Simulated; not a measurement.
# Electron–phonon scattering in Ir(100) film of 5 layers, part 3 of 4

The plan: relax Ir(100) film of 5 layers, check its phonons, and, if the lattice is stable, compute its Eliashberg function and ρ(T).

DFT PBE, scalar-relativistic, plane waves, PAW; PAW set soft_1.

So far. Step 5 (Phonons: q 2×2×1, k 6×6×1): Among the solved wavevectors the lowest mode, translations apart, is 54.3 cm⁻¹, so these are real on this k mesh.

### Step 6. Coupling and resistivity: q 2×2×1, k 6×6×1, scattering 12×12×1

The cheapest meshes give a first estimate and the cost of a run.

The input, input.yaml:

```yaml
crystal:
  lattice:
    - [2.7086245603, 0.0, 0.0]
    - [0.0, 2.7086245603, 0.0]
    - [0.0, 0.0, 39.159999864]
  atoms:
    - { symbol: Ir, position: [0.0, 0.0, 0.141188083] }
    - { symbol: Ir, position: [0.5, 0.5, 0.1882619496] }
    - { symbol: Ir, position: [0.0, 0.0, 0.2385086832] }
    - { symbol: Ir, position: [0.5, 0.5, 0.2887554168] }
    - { symbol: Ir, position: [0.0, 0.0, 0.3358292833] }
  periodic: [true, true, false]
kpoints:
  mp_grid: { grid: [6, 6, 1] }
hamiltonian:
  xc: pbe
  pseudopotentials: { kind: paw, paw: { folder: soft_1 } }
scf:
  occupations: { method: methfessel_paxton, width: 0.2 }
output:
  eigenvalues: true
phonons:
  method: dfpt
  qmesh: [2, 2, 1]
  temperatures: { t_max: 1000, t_step: 50 }
  qpath:
    path: [[0.0, 0.0, 0.0], [0.0, 0.5, 0.0], [0.5, 0.5, 0.0], [0.0, 0.0, 0.0]]
    npoints: 10
  electrical_resistivity:
    mesh: [12, 12, 1]
    temperatures: [20.0, 50.0, 77.0, 100.0, 150.0, 200.0, 300.0, 400.0, 600.0, 800.0]
  electron_occupations: "off"
```

Run with:

```bash
$ dft run input.yaml --threads 4 --pin off --max-ram 20480MiB --backend cpu --events-out ev --progress --plain --runs-dir out
```

Numbers of over 12 decimals in the logs are rounded to 6 here.

Output:

```text
[...]
Crystal: 5 atoms, lattice volume = 287.303 Å³
Basis set: ecut = 420 eV, 5703 PW (Γ), exchange–correlation on 40×40×540 points (8 copies of the dense FFT grid, shifted against one another)
Bands: 51, of which v1, the nominal top of the filled ones, is band 43 counted from 1 (42 counted from 0)
Symmetry: 16 space group operations
k-points: 10 of 36 (irreducible under 8 space group operations)
[...]
SCF iter  14: F=-59681.438235 eV  HF=-59681.438235 eV  |F-HF|=4.58e-10  |Δ(HF+E_count)|=  4.95e-10  S|Δr|=    0.00e0  Δρ=2.75e-8  dr2=1.42e-12  ethr=1.00e-12  ⟨swp⟩=31.7  Hψ=4348  notcnv=0
SCF 1 converged in 14 iterations: F = -59681.438235 eV  dr2 = 1.42e-12
[...]
k-points: 10 of 36
[...]
SCF iter  14: F=-59681.438235 eV  HF=-59681.438235 eV  |F-HF|=3.35e-10  |Δ(HF+E_count)|=  5.89e-10  S|Δr|=    0.00e0  Δρ=2.77e-8  dr2=1.45e-12  ethr=1.00e-12  ⟨swp⟩=4.5  Hψ=1508  notcnv=0
SCF 2 converged in 14 iterations: F = -59681.438235 eV  dr2 = 1.45e-12
[...]
SCF converged after 14 iterations
[...]
Free energy (F): -59681.438235 eV
[...]
Internal energy: -59681.442319 eV  (E = F + TS)
E sigma→0 (E₀):  -59681.439256 eV
Entropy (-TS):   0.004084 eV (0.817 meV/atom)
Fermi energy:    -5.463736 eV
[...]
--- Band table (eV; the first three rows and the last of 10) ---
  k-point 0: bands = [... 39 lower, -6.6899, -6.3253, -6.0122, -5.2163, -5.1154, -5.1154, -4.9100, -4.5301, ... 4 higher]
  k-point 1: bands = [... 39 lower, -6.6637, -6.6006, -6.3840, -6.1278, -5.9496, -5.0596, -4.9308, -4.9209, ... 4 higher]
  k-point 2: bands = [... 39 lower, -6.8954, -6.4993, -5.6787, -5.4955, -5.4115, -5.2280, -4.7959, -4.6522, ... 4 higher]
  k-point 9: bands = [... 39 lower, -4.7583, -3.8824, -3.8804, -3.7074, -3.2141, -3.2140, -2.2509, -2.2509, ... 4 higher]
[...]
ASR residual: 4.363e-5 → 0.000e0 eV/Å²; symmetrization residual: 1.443e-7 eV/Å²
[...]
ASR residual per site (eV/Å²): 1.41e-5 2.44e-5 4.36e-5 2.44e-5 1.42e-5
[...]
--- Phonons (arbitrary-q DFPT): 3 irreducible q on the 2×2×1 mesh ---
[...]
interpolated dispersion: 31 rows × 15 modes
[...]
--- Electrical resistivity: potentials and phonons of a 2×2×1 supercell ---
  scattering by harmonic phonons alone, with no dipole-dipole term; scattering by other electrons, impurities, surfaces and spin disorder is left out, and so is spin–orbit coupling
  the resistivity is that of a variational response, whose dependence on the energy is improved iteratively
  tensors lie in the sheet's plane, the Hall coefficient along its normal; that, the resistivity and the plasma energy are of the whole cell, vacuum included; the cell is 39.160 Å high
  at the Fermi level of each mesh (of a tensor half of its trace):
           mesh   spin    states/(eV spin)  plasma energy (eV)         λ      λ_tr    ħω_log (meV)
        12×12×1                     2.3926              4.0181    0.3022    0.3567          16.775
          6×6×1                     2.3519              4.1579    0.3120    0.4124          17.058
          3×3×1                     2.4955              4.1597    0.3401    0.4614          17.362
  resistivity on the deck's mesh, µΩ·cm:
     T (K)       trace/2  mesh converged            xx            yy            zz    lowest order   relaxation time
     20.00     1.3034e-2              no     1.3034e-2     1.3034e-2      0.0000e0       2.8820e-2         1.5975e-2
     50.00     9.8529e-1              no     9.8529e-1     9.8529e-1      0.0000e0        1.4089e0         9.8415e-1
     77.00      3.4381e0              no      3.4381e0      3.4382e0      0.0000e0        4.0806e0          3.2853e0
    100.00      5.8898e0              no      5.8898e0      5.8898e0      0.0000e0        6.5872e0          5.5453e0
    150.00      1.1085e1              no      1.1085e1      1.1085e1      0.0000e0        1.1896e1          1.0348e1
    200.00      1.5887e1              no      1.5887e1      1.5887e1      0.0000e0        1.6891e1          1.4806e1
    300.00      2.4909e1              no      2.4909e1      2.4909e1      0.0000e0        2.6337e1          2.3192e1
    400.00      3.3632e1              no      3.3632e1      3.3632e1      0.0000e0        3.5558e1          3.1310e1
    600.00      5.1197e1              no      5.1197e1      5.1197e1      0.0000e0        5.4199e1          4.7727e1
    800.00      6.9125e1              no      6.9125e1      6.9125e1      0.0000e0        7.3316e1          6.4577e1
  sheet resistance at 20 K: 0.03328 Ω
  mean free path at 20 K (of a tensor half of its trace): 18684 nm by what each carries, 13071 by the Fermi surface alone
  Hall coefficient in a weak field at 20 K (along the normal): 2.450e-10 m³/C (how far it moves between the two finest meshes is not known); by each state's relaxation time: 2.066e-10 m³/C; by a constant relaxation time: 2.161e-10 m³/C
  sheet resistance at 50 K: 2.516 Ω
[...]
sheet resistance at 77 K: 8.780 Ω
[...]
sheet resistance at 100 K: 15.04 Ω
[...]
sheet resistance at 150 K: 28.31 Ω
[...]
sheet resistance at 200 K: 40.57 Ω
[...]
sheet resistance at 300 K: 63.61 Ω
[...]
sheet resistance at 400 K: 85.88 Ω
[...]
sheet resistance at 600 K: 130.7 Ω
[...]
sheet resistance at 800 K: 176.5 Ω
[...]
the resistivity times a path that all electrons share, by the Fermi surface of the deck's mesh alone (half of the trace): 1.704e-15 Ω·m²
  not converged in the mesh (λ; λ_tr; the resistivity at 20 K by 4.74 %; the resistivity at 50 K by 7.70 %; the resistivity at 77 K by 12.80 %; the resistivity at 100 K by 13.41 %; the resistivity at 150 K by 14.06 %; the resistivity at 200 K by 12.81 %; the resistivity at 300 K by 12.71 %; the resistivity at 400 K by 12.52 %; the resistivity at 600 K by 11.76 %; the resistivity at 800 K by 11.15 %): between neighbou [...]
  vibrations of 4 cells: unjudged by the run; compare a larger repeat
  the changes of the potential over all sites missed a rigid shift's by 0.05 % (the site terms' by 0.01 %)
  between the force constants' wavevectors the phonons are obtained by Fourier interpolation alone: phonons.electron_occupations is off
```

The job ended after 9.2 min (4 threads of Arm Neoverse V1, shared host; peak memory 3.5 GiB).

Numbers from this step:

- cell height: 39.16 Å
- sheet resistance 300K: 63.61 Ω/square, mean in the plane
- resistivity at 300 K: 24.91 μΩ cm, mean of the axes, of the whole cell with its vacuum
- coupling constant λ: 0.3022
- density of states at the Fermi level: 2.393 states/eV a spin and cell
- log mean phonon energy ħω_log: 16.77 meV
- transport coupling constant λ_tr: 0.3567, 0.3567, 0 (xx, yy, zz)
- Drude plasma energy: 4.018, 4.018, 0 eV (xx, yy, zz), of the whole cell with its vacuum
- second-moment phonon energy ħω₂: 17.87 meV, from the broadened α²F curve

Of the whole cell with its vacuum, so only the sheet resistance is a property of the layer; the means are those of the plane. Resistivity, by row:

| T (K) | ρ_xx (μΩ cm) | ρ_yy | ρ_zz | ρ by Ziman's lowest order, mean | ρ by relaxation times, mean | within 2 % of the coarser mesh |
| --- | --- | --- | --- | --- | --- | --- |
| 20 | 0.01303 | 0.01303 | - | 0.02882 | 0.01597 | no |
| 50 | 0.9853 | 0.9853 | - | 1.409 | 0.9842 | no |
| 77 | 3.438 | 3.438 | - | 4.081 | 3.285 | no |
| 100 | 5.89 | 5.89 | - | 6.587 | 5.545 | no |
| 150 | 11.08 | 11.08 | - | 11.9 | 10.35 | no |
| 200 | 15.89 | 15.89 | - | 16.89 | 14.81 | no |
| 300 | 24.91 | 24.91 | - | 26.34 | 23.19 | no |
| 400 | 33.63 | 33.63 | - | 35.56 | 31.31 | no |
| 600 | 51.2 | 51.2 | - | 54.2 | 47.73 | no |
| 800 | 69.13 | 69.13 | - | 73.32 | 64.58 | no |

By its own test the run is not converged in the mesh. λ = 0.302 and 63.6 Ω per square at 300 K. The run's own test puts 13 % between its two finest meshes on the component of the resistivity at 300 K that moves most, so it is not converged.

### Step 7. Coupling and resistivity: q 3×3×1, k 9×9×1, scattering 12×12×1

The next rung changes the q mesh, which sets the reach of the force constants and couplings; the k mesh of the density and its response; the phonon self-energy between the q points, now taken in.

Changes to input.yaml since step 6:

```diff
@@ -13,3 +13,3 @@
 kpoints:
-  mp_grid: { grid: [6, 6, 1] }
+  mp_grid: { grid: [9, 9, 1] }
 hamiltonian:
@@ -23,3 +23,3 @@
   method: dfpt
-  qmesh: [2, 2, 1]
+  qmesh: [3, 3, 1]
   temperatures: { t_max: 1000, t_step: 50 }
@@ -31,2 +31 @@
     temperatures: [20.0, 50.0, 77.0, 100.0, 150.0, 200.0, 300.0, 400.0, 600.0, 800.0]
-  electron_occupations: "off"
```

Output:

```text
[...]
Crystal: 5 atoms, lattice volume = 287.303 Å³
Basis set: ecut = 420 eV, 5703 PW (Γ), exchange–correlation on 40×40×540 points (8 copies of the dense FFT grid, shifted against one another)
Bands: 51, of which v1, the nominal top of the filled ones, is band 43 counted from 1 (42 counted from 0)
Symmetry: 16 space group operations
k-points: 15 of 81 (irreducible under 8 space group operations)
[...]
sheet resistance at 300 K: 64.87 Ω
[...]
sheet resistance at 400 K: 87.64 Ω
[...]
sheet resistance at 600 K: 133.3 Ω
[...]
sheet resistance at 800 K: 179.8 Ω
[...]
vibrations of 9 cells: unjudged by the run; compare a larger repeat
[...]
at the force constants' own smearing the fine mesh and the k-points of their solves give squared frequencies that differ by 7.6 % of the larger at the most, at (0, 0.3333, 0)
[key lines of the parts left out:]
SCF converged after 14 iterations
Free energy (F): -59681.503221 eV
Fermi energy:    -5.527313 eV
```

Wall time 18 min (4 threads); peak memory 4.7 GiB.

Numbers from this step:

- zero-point energy: 0.1262 eV/cell
- highest frequency, solved or plainly interpolated: 201.4 cm⁻¹
- sheet resistance 300K: 64.87 Ω/square, mean in the plane
- resistivity at 300 K: 25.4 μΩ cm, mean of the axes, of the whole cell with its vacuum
- coupling constant λ: 0.3129
- density of states at the Fermi level: 2.41 states/eV a spin and cell
- log mean phonon energy ħω_log: 16.15 meV
- transport coupling constant λ_tr: 0.3574, 0.3574, 0 (xx, yy, zz)
- Drude plasma energy: 4.005, 4.005, 0 eV (xx, yy, zz), of the whole cell with its vacuum
- second-moment phonon energy ħω₂: 17.15 meV, from the broadened α²F curve

The Eliashberg function α²F has structure finer than the step of the table below, so its rows give means over 1 meV, whole bins alone (the curve runs from 0.098 to 25.1 meV). Peaks (meV: height): α²F 13.9: 0.250, 17.0: 0.339, 18.6: 0.310, 19.8: 0.179, 21.1: 0.191, 22.9: 0.246; α²F tr 13.9: 0.289, 17.0: 0.357, 18.6: 0.388, 19.8: 0.269, 21.1: 0.278, 22.5: 0.256, 23.1: 0.311.

Eliashberg function α²F against phonon energy; means over each step:

```
phonon energy (meV)      α²F   α²F tr
                  1   1.3e-6        0
                  2   1.1e-4   4.3e-6
                  3   3.8e-4   2.0e-4
                  4   8.7e-4   3.6e-4
                  5  0.00154   8.1e-4
                  6  0.00288  0.00161
                  7  0.00521  0.00340
                  8  0.00745  0.00593
                  9   0.0125   0.0119
                 10   0.0302   0.0357
                 11   0.0591   0.0706
                 12    0.106    0.112
                 13    0.178    0.177
                 14    0.221    0.256
                 15    0.207    0.241
                 16    0.232    0.238
                 17    0.281    0.287
                 18    0.224    0.250
                 19    0.183    0.242
                 20    0.122    0.177
                 21    0.163    0.221
                 22    0.161    0.208
                 23    0.208    0.262
                 24    0.171    0.205
```

Some states were left unconverged by the eigensolver. By its own test the run is not converged in the mesh. λ = 0.313 and 64.9 Ω per square at 300 K, against 0.302 and 63.6 in the run with q 2×2×1, k 6×6×1, scattering 12×12×1 (+3.5 % and +2.0 %). The run's own test puts 14 % between its two finest meshes on the component of the resistivity at 300 K that moves most, more than that change; on the next coarser mesh the mean ρ changes by +3.3 % between the two runs, against +2.0 % on the finest.

### Step 8. Electron–phonon run, another input

A very wide smearing makes the SCF cycle and the k sums easy.

input.yaml, the sections that differ from step 7:

```yaml
kpoints:
  mp_grid: { grid: [6, 6, 1] }
scf:
  occupations: { method: fermi_dirac, width: 1.0 }
  max_iter: 100
phonons:
  method: dfpt
  qmesh: [2, 2, 1]
  temperatures: { t_max: 1000, t_step: 50 }
  qpath:
    path: [[0.0, 0.0, 0.0], [0.0, 0.5, 0.0], [0.5, 0.5, 0.0], [0.0, 0.0, 0.0]]
    npoints: 10
  electrical_resistivity:
    mesh: [12, 12, 1]
    temperatures: [20.0, 50.0, 77.0, 100.0, 150.0, 200.0, 300.0, 400.0, 600.0, 800.0]
  electron_occupations: "off"
# crystal, hamiltonian, output: as in step 7
```

Output:

```text
Warning: crystal.symmetry: narrowed to the stabiliser of the run's FFT grids — unitary ops 16 → 8. A phonons.method: dfpt run fills in the rows of the dynamical matrix that it does not solve by its symmetry operations, which is exact only for operations that map its FFT grids onto themselves: filled in by any other, the frequencies could depend on the order in which like atoms are typed, or, by more than the grids' own error, on where the crystal sits among the grids' points. Excluded: 8 operations. The run can therefore solve more perturbations, solve them on more k-points, or both, and cost more. [rest of the remark cut]
band count auto-derived: 97 (N_el = 85.0; filled up to band 43; 51 by the electrons, moments and atoms)
Engine: dft, aarch64-unknown-linux-gnu
Pseudopotentials: kind: paw
Pseudopotential: Ir, paw, valence charge 17, recommended cutoff 420 eV (normal), soft_1/Ir.paw
Functional definition: PBE
  parameter kappa = 0.804
  parameter beta = 0.066725
  exchange = pbe_x(kappa = kappa, mu = beta*pi^2/3)
  correlation = pbe_c(beta = beta)
Crystal: 5 atoms, lattice volume = 287.303 Å³
Basis set: ecut = 420 eV, 5703 PW (Γ), exchange–correlation on 40×40×540 points (8 copies of the dense FFT grid, shifted against one another)
Bands: 97, of which v1, the nominal top of the filled ones, is band 43 counted from 1 (42 counted from 0)
Symmetry: 16 space group operations
k-points: 10 of 36 (irreducible under 8 space group operations)
Non-local potential: Ir, projectors of the file, l = 0: 3, l = 1: 2, l = 2: 2, l = 3: 1
PAW form: soft (Blöchl's): semilocal exchange-correlation on the pseudo side does not see the compensation charge
PAW one-centre angular grid: Ir, 590 points (default); XC on 64 Gauss nodes
Initial density: superposition of atomic densities (neutral atoms: chi_scale 0, normalization atom)
Initial wavefunctions: pseudopotential atomic-orbital guess
Functional: x = pbe(κ = 0.804, μ = 0.219515), c = pbe(β = 0.066725)
iter 1 solved again at ethr=2.70e-3 eV; its pass at ethr=3.10e-3 eV (dr2=2.29e0 eV) is discarded
SCF iter   1: F=—  HF=-59690.789740 eV  |F-HF|=—  |Δ(HF+E_count)|=         —  Δρ=1.69e-2  dr2=2.31e0  ethr=2.70e-3  ⟨swp⟩=1.2  Hψ=11655  notcnv=0
preconditioner: auto → LDOS  [metal: Δε(μ)=0.044 eV  Ē_g=18.330 eV  σ=1.000 eV  W_gap=0.01  n_scr=26 (ndim 8)  ℏωp=14.7 eV  f_vac=0.704  D(μ)=4.98/eV (n_scr^D=22)  β→1.0]
SCF iter   2: F=—  HF=-59690.808698 eV  |F-HF|=—  |Δ(HF+E_count)|=   1.90e-2  Δρ=1.60e-2  dr2=1.87e0  ethr=2.70e-3  ⟨swp⟩=3.0  Hψ=2761  notcnv=0
SCF iter   3: F=—  HF=-59690.371337 eV  |F-HF|=—  |Δ(HF+E_count)|=   4.37e-1  Δρ=2.30e-3  dr2=2.60e-2  ethr=2.20e-3  ⟨swp⟩=3.0  Hψ=1751  notcnv=0
SCF iter   4: F=—  HF=-59690.374080 eV  |F-HF|=—  |Δ(HF+E_count)|=   2.74e-3  Δρ=1.06e-3  dr2=3.78e-3  ethr=3.06e-5  ⟨swp⟩=3.9  Hψ=2146  notcnv=0
SCF iter   5: F=—  HF=-59690.373333 eV  |F-HF|=—  |Δ(HF+E_count)|=   7.47e-4  Δρ=3.12e-4  dr2=3.76e-4  ethr=4.45e-6  ⟨swp⟩=3.4  Hψ=1902  notcnv=0
SCF iter   6: F=—  HF=-59690.373417 eV  |F-HF|=—  |Δ(HF+E_count)|=   8.31e-5  Δρ=1.76e-4  dr2=1.11e-4  ethr=4.43e-7  ⟨swp⟩=3.9  Hψ=1839  notcnv=0
SCF iter   7: F=—  HF=-59690.373406 eV  |F-HF|=—  |Δ(HF+E_count)|=   1.09e-5  Δρ=6.60e-5  dr2=1.05e-5  ethr=1.31e-7  ⟨swp⟩=5.1  Hψ=2097  notcnv=0
SCF iter   8: F=—  HF=-59690.373409 eV  |F-HF|=—  |Δ(HF+E_count)|=   3.45e-6  Δρ=2.56e-5  dr2=1.11e-6  ethr=1.23e-8  ⟨swp⟩=5.3  Hψ=2089  notcnv=0
SCF iter   9: F=—  HF=-59690.373306 eV  |F-HF|=—  |Δ(HF+E_count)|=   1.03e-4  Δρ=9.49e-6  dr2=1.59e-7  ethr=1.31e-9  ⟨swp⟩=5.6  Hψ=2146  notcnv=0
SCF iter  10: F=—  HF=-59690.373306 eV  |F-HF|=—  |Δ(HF+E_count)|=   1.92e-8  Δρ=1.02e-6  dr2=2.01e-9  ethr=1.87e-10  ⟨swp⟩=6.2  Hψ=2279  notcnv=0
SCF iter  11: F=—  HF=-59690.373306 eV  |F-HF|=—  |Δ(HF+E_count)|=   3.44e-8  Δρ=1.19e-7  dr2=2.27e-11  ethr=2.36e-12  ⟨swp⟩=7.1  Hψ=2466  notcnv=0
SCF iter  12: F=-59690.373306 eV  HF=-59690.373306 eV  |F-HF|=4.07e-10  |Δ(HF+E_count)|=   4.27e-8  Δρ=3.05e-8  dr2=2.27e-12  ethr=1.00e-12  ⟨swp⟩=28.9  Hψ=9662  notcnv=0
Error: refused after 12 iterations: slab_electrons_in_vacuum = 1.10e-4 (threshold 1.00e-6); electrons that its smearing lays highest leave the slab for the vacuum on both its sides, from a quarter of the vector that does not repeat out to the cut: the least energy of a wave there at their k-point stands 5.4 eV under their level, and 1.10e-4 e/Å² of theirs stand a quarter out or further, so that the energy and levels can hang on that vector's length. Under a cutoff below the recommended one the basis itself can leave a density there or draw electrons out: first raise basis.ecutwfc. Narrow scf.occupations.width, or fill by another scf.occupations.method. [rest of the remark cut]
```

Wall time 9.4 s (4 threads); peak memory 0.86 GiB.

The run ended with an error.

The program's message: “refused after 12 iterations: slab_electrons_in_vacuum = 1.10e-4 (threshold 1.00e-6); electrons that its smearing lays highest leave the slab for the vacuum on both its sides, from a quarter of the vec …”

The change that led to it: smear = ["fd", 1.0].

The input has a smearing of electronvolts; the first mend is to use a width of one or two tenths of an eV.

[end of part 3 of 4]

[Logs are printed without paths, hosts, clocks, repeated set-up lines and the standing remarks that a program may print on its own settings, such as how far it seeks lower states.]

[Hosts, paths, dates, database ids (printed as entryN), source tags and the programs' standing remarks are cut or masked in the printed files.]
